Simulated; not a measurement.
Records of electronic-structure calculations.

```cif
data_zr
_symmetry_space_group_name_H-M 'P 1'
_symmetry_Int_Tables_number 1
_cell_length_a 7.5000
_cell_length_b 7.5000
_cell_length_c 5.0887
_cell_angle_alpha 90.000
_cell_angle_beta 90.000
_cell_angle_gamma 90.000
_cell_volume 286.24
loop_
_atom_site_label
_atom_site_type_symbol
_atom_site_fract_x
_atom_site_fract_y
_atom_site_fract_z
_atom_site_occupancy
Zr1 Zr 0.50000 0.50000 0.00000 1
Zr2 Zr 0.50000 0.50000 0.50000 1
_calc_subject 'linear Zr chain, moments started antiparallel under tension and compression'
_calc_method 'DFT PBE, plane waves, PAW; relaxation of a chain's period (and 2 further levels or steps)'
_calc_program 'unnamed code'
_calc_settings_of_one_run 'cutoff 420 eV, 1×1×13 k-mesh, Fermi-Dirac occupations, smearing width 0.05 eV, collinear spin, starting moments 1 -1 μB'
_calc_cost '11 runs, 9.4 min in all on 4 threads of Arm Neoverse V2, shared host (the runs of this entry)'
_calc_notes 'In doubt: warnings of the run leave room for a lower electronic state (in some of the runs), so energies may not be the lowest and differences between runs may mislead. Values taken over the cell’s volume include its vacuum. The program’s warnings: cell relax basis refresh, earlier solves read negative and negative dielectric reading. No search over magnetic orders was made; another may lie lower.'
_calc_relaxed_cell_length '5.089 Å'
_calc_conductance_at_period_x_0p88 '5.99 G₀'
_calc_conductance_at_period_x_1p0 '5.12 G₀'
_calc_conductance_at_period_x_1p13 '4.51 G₀'
_calc_conductance_at_period_x_1p3 '2.14 G₀'
_calc_absolute_moment_at_period_x_0p88 '0 μB'
_calc_absolute_moment_at_period_x_1p0 '0 μB'
_calc_absolute_moment_at_period_x_1p3 '3.34 μB'
```

[Logs are printed without paths, hosts, clocks, repeated set-up lines and the standing remarks that a program may print on its own settings, such as how far it seeks lower states.]

[Hosts, paths, dates, database ids (printed as entryN), source tags and the programs' standing remarks are cut or masked in the printed files.]
